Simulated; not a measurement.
Consider NiI2 (1T sheet).

The cell holds 3 atoms: 1 Ni and 2 I. Cell: a = 3.858 Å, b = 3.858 Å, c = 30.653 Å, α = 90.0°, β = 90.0°, γ = 120.0°. Vacuum lies along c.

```
Ni I
1.0
     0.00000    2.72826    2.72826
     2.72826   -2.72826    0.00000
    17.69778   17.69778  -17.69778
Ni I
1 2
Direct
  0.00000 0.00000 0.31688
  0.33333 0.66667 0.36614
  0.66667 0.33333 0.26762
```

The structure was relaxed with PBE. The structure was generated from a model, not taken from a measurement. The runs that relaxed it are not among those shown. The program's search for lower electronic states was switched off, so nothing shows that the state found is the lowest. Spin-orbit coupling is left out unless a run names it. PAW set soft_2, made with PBE.

A constrained-RPA run (non-magnetic PBE; Ni d + anion p, bands v10 to c1, 6×6×1 mesh, medium accuracy) builds 11 functions on bands 6.4 eV wide, with 20.0 electrons in the window. The bare on-site interaction is 24.9 eV and the bare J 0.85 eV.

Estimate U, U′ and J.

On the Ni d shell, U = 7.58 eV (30 % of the bare value), U′ = 6.19 eV, J = 0.69 eV.

The parent state is non-magnetic and the interaction static (zero frequency); U depends on the window and the orbitals, so it belongs to this model alone. A window that holds the anion p bands defines a model with explicit ligands; its U belongs to that model and is not the U of DFT+U.

Measured cost: 15 min on 8 threads of Arm Neoverse V2, shared host (SCF and constrained RPA, PBE, NiI2, 3 atoms, k-mesh 6×6×1, cutoff 420 eV, screening k-mesh 6×6×1).

[Paths, hosts, dates, memory and timing lines, banners, echoed tables and standing remarks are left out of the program output.]

[Logs are printed without paths, hosts, clocks, repeated set-up lines and the standing remarks that a program may print on its own settings, such as how far it seeks lower states.]

[Runs of the session that timed out or met a known fault of the program may be left out.]

[Hosts, paths, dates, database ids (printed as entryN), source tags and the programs' standing remarks are cut or masked in the printed files.]
